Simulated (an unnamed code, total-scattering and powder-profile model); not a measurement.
# The PDF of BeAl2Ge2

Space group P-3m1 (no. 164), a = 3.9829 Å, c = 6.3784 Å.

```csv
site,atom,x,y,z
2d,Ge,1/3,2/3,0.1931
2d,Al,1/3,2/3,0.6240
1a,Be,0,0,0
```

A made-up structure: cell and coordinates come from a PBE relaxation of a made-up starting structure.

G(r) = 4πr[ρ(r) − ρ₀] is calculated in real space: each pair gives a Gaussian of variance (Ui + Uj)(1 − δ₂/r² + Qbroad²r²) and weight bi bj/⟨b⟩², damped by exp(−(Qdamp r)²/2) and cut at Qmax. Settings: X-ray weights (bi = Z), Uiso Ge 0.0089, Al 0.0124, Be 0.0148 Å², Qmax 27 Å⁻¹, Qdamp 0.02 Å⁻¹, Qbroad 0.017 Å⁻¹, δ₂ 1 Å², r up to 10.0 Å.

Predict G(r) up to 10 Å.

| maximum (Å) | G (Å⁻²) | heaviest pairs near it |
| --- | --- | --- |
| 2.61 | 3.1 | Ge–Al 2.579 Å, 3 per Ge on average; Ge–Be 2.608 Å, 3 per Ge on average |
| 3.37 | 1.2 | Ge–Ge 3.369 Å, 3 per Ge on average |
| 3.98 | 3.3 | Ge–Ge 3.983 Å, 6 per Ge on average; Al–Al 3.983 Å, 6 per Al on average |

Weights bi bj/⟨b⟩² an atom pair: Ge–Ge 2.90, Ge–Al 1.18, Ge–Be 0.36, Al–Al 0.48, Al–Be 0.15, Be–Be 0.05.

Further pairs under 3.3 Å, not among the heaviest above: Ge–Al 2.749 Å, 1 per Ge; Al–Al 2.791 Å, 3 per Al.

Maxima of clear prominence from the shortest distance on, r in Å (G in Å⁻²): 2.61 (3.1), 3.37 (1.2), 3.98 (3.3), 4.77 (2.5), 5.32 (0.8), 6.19 (0.8), 6.91 (0.3), 7.49 (3.6), 7.93 (2.2), 8.51 (-0.5), 9.35 (1.5).

Run time: 7 s on 4 threads of Arm Neoverse V2, shared host (unnamed code, cell relaxation, PBE, BeAl2Ge2, 5 atoms, k-mesh 8×8×4, cutoff 420 eV).

[Logs are printed without paths, hosts, clocks, repeated set-up lines and the standing remarks that a program may print on its own settings, such as how far it seeks lower states.]

[A formula made up here can match a known compound.]
